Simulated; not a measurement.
## Si on Au(100): change of the work function: cost of one run

Plane-wave DFT, PBE, built-in PAW. The cell holds 18 atoms.

Contents of input.yaml:

```yaml
crystal:
  lattice:
    - [5.7699913344, 0.0, 0.0]
    - [0.0, 5.7699913344, 0.0]
    - [0.0, 0.0, 25.9141224584]
  atoms:
    - { symbol: Au, position: [0.25, 0.25, 0.3473009752] }
    - { symbol: Au, position: [0.0, 0.0, 0.4260225295] }
    - { symbol: Au, position: [0.25, 0.25, 0.5089490055] }
[... 9 atom lines left out ...]
    - { symbol: Au, position: [0.75, 0.75, 0.3473009752] }
    - { symbol: Au, position: [0.5, 0.5, 0.4260225295] }
    - { symbol: Au, position: [0.75, 0.75, 0.5089490055] }
    - { symbol: Au, position: [0.5, 0.5, 0.5909006734] }
    - { symbol: Si, position: [0.25, 0.25, 0.6526990248] }
    - { symbol: Si, position: [0.75, 0.75, 0.6526990248] }
kpoints:
  mp_grid: { grid: [5, 5, 1] }
hamiltonian:
  xc: pbe
scf:
  occupations: { method: fermi_dirac, width: 0.1 }
  convergence: { dr2_threshold: 1.0e-08 }
efield:
  axis: 3
  dipole_correction: true
  ramp_position: 0.97
  ramp_width: 0.06
relax:
  f_tol: 0.02
  max_steps: 60
  constraints: [{ sites: [0, 1, 4, 5, 8, 9, 12, 13] }]
output:
  bader: true
  dos: { projected: true, e_range: [-8, 4] }
  write_potential: true
  write_density: true
  volumetric_format: npy
```

On the command line:

```
$ dft run input.yaml --threads 4 --pin off --max-ram 12288MiB --backend cpu --events-out ev --progress --plain --runs-dir out
```

The cutoff in use is 420 eV. For reference, a run of the same kind (5 atoms, 21 k-points, 48 bands and 4,203 plane waves; 32 SCF cycles) took 24 s and 0.58 GiB on the same hardware.

Q: Estimate wall time and peak memory on 4 threads of Arm Neoverse V1, shared host.

A cutoff of 420 eV is a sphere of radius 10.5 Å⁻¹, so a cell of 863 Å³ holds about V·G³/6π² = 16,861 plane waves. At two electrons a band, the 312 electrons need 156 bands, and 32 more are carried. Symmetry cuts the 5×5×1 mesh from 25 to 6 points. The run has 6 k-points, 188 bands and 16,939 plane waves. Taking the work of a cycle as k-points × spins × bands × plane waves, that is 4.5 times the reference, or 1.8 min at the reference's 32 cycles. The run needed 34 SCF cycles over 4 ionic steps, which makes it about 2 min. One copy of the wavefunctions takes 0.28 GiB at 16 bytes a coefficient, against 0.063 GiB in the reference; grids, projectors and work arrays come on top. Measured: about 2.7 min, with a peak of 3.5 GiB. The run took longer than the estimate, which leaves out the steps that grow as the square of the band count.

[Logs are printed without paths, hosts, clocks, repeated set-up lines and the standing remarks that a program may print on its own settings, such as how far it seeks lower states.]

[Hosts, paths, dates, database ids (printed as entryN), source tags and the programs' standing remarks are cut or masked in the printed files.]

[Maps of the electrostatic potential energy from the program leave out the sawtooth potential of an applied field or a dipole correction, so their vacuum need not be flat; planar profiles and work functions include it.]
